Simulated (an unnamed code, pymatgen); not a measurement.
**From a powder pattern to the unit cell**

A single-phase powder gives the lines below with neutrons of λ = 1.225 Å. Its formula is MgTlBr3. Its calculated density is 5.09 g/cm³.

Calculated pattern (pymatgen): kinematic powder neutron diffraction, constant wavelength, bound coherent scattering lengths of natural elements, Lorentz factor 1/(sin² θ cos θ), nuclear scattering alone, no thermal factor. Listed are lines of intensity 1 or more between 0° and 60°.

2θ in degrees (relative intensity): 13.153 (3.7), 18.642 (17), 22.883 (81), 26.483 (97), 29.677 (3.0), 32.585 (12), 37.802 (100), 40.191 (2.2), 42.467 (7.4), 44.649 (71), 46.749 (46), 48.779 (1.2), 50.748 (11), 54.531 (27), 56.356 (1.9), 58.144 (6.5), 59.897 (44)

Q: What are the crystal system, the lattice parameters and the possible space groups?

Take 1/d² = (2 sin θ/λ)² for each line. The values are whole multiples N of one number, 0.034964 Å⁻², so the metric is cubic with N = h² + k² + l².

```
2θ (°)  1/d² (Å⁻²)   N       hkl  a = d√N (Å)
13.153     0.03496   1       100       5.3480
18.642     0.06993   2       110       5.3481
22.883     0.10489   3       111       5.3481
26.483     0.13985   4       200       5.3480
29.677     0.17482   5       210       5.3480
32.585     0.20979   6       211       5.3479
37.802     0.27971   8       220       5.3480
40.191     0.31467   9  221, 300       5.3480
42.467     0.34963  10       310       5.3480
44.649     0.38461  11       311       5.3480
46.749     0.41956  12       222       5.3480
48.779     0.45452  13       320       5.3480
50.748     0.48949  14       321       5.3480
54.531     0.55942  16       400       5.3480
56.356     0.59438  17  322, 410       5.3480
58.144     0.62936  18  411, 330       5.3480
59.897     0.66432  19       331       5.3480
```

Cell: a = 5.3480 Å; volume 153.0 Å³.

In the true structure no condition holds for general hkl: the lattice is primitive. The space group sets no further condition on zones or rows. Absences alone leave P23, Pm-3, P432, P-43m and Pm-3m; intensities must choose among them.

Z = ρV/(1.6605 M) = 5.09 × 153.0/(1.6605 × 468.40) = 1.00, so Z = 1.

Structure used (MgTlBr3, Pm-3m (no. 221)):

| site | atom | x | y | z |
| --- | --- | --- | --- | --- |
| 1a | Tl | 0 | 0 | 0 |
| 3c | Br | 1/2 | 1/2 | 0 |
| 1b | Mg | 1/2 | 1/2 | 1/2 |

The structure is made up (other elements in a known structure type) and was relaxed with DFT (PBE) in that symmetry; it need not be stable.

Measured cost of the runs behind these results (MgTlBr3), all on 4 threads of Arm Neoverse V2, shared host:

| program | run | level | atoms | k-mesh | cutoff | wall time |
| --- | --- | --- | --- | --- | --- | --- |
| pymatgen | neutron powder pattern | – | – | – | – | 1.2 s |
| unnamed code | cell relaxation | PBE | 5 | 5×5×5 | 420 eV | 1.4 s |

[Logs are printed without paths, hosts, clocks, repeated set-up lines and the standing remarks that a program may print on its own settings, such as how far it seeks lower states.]

[A formula made up here can match a known compound.]
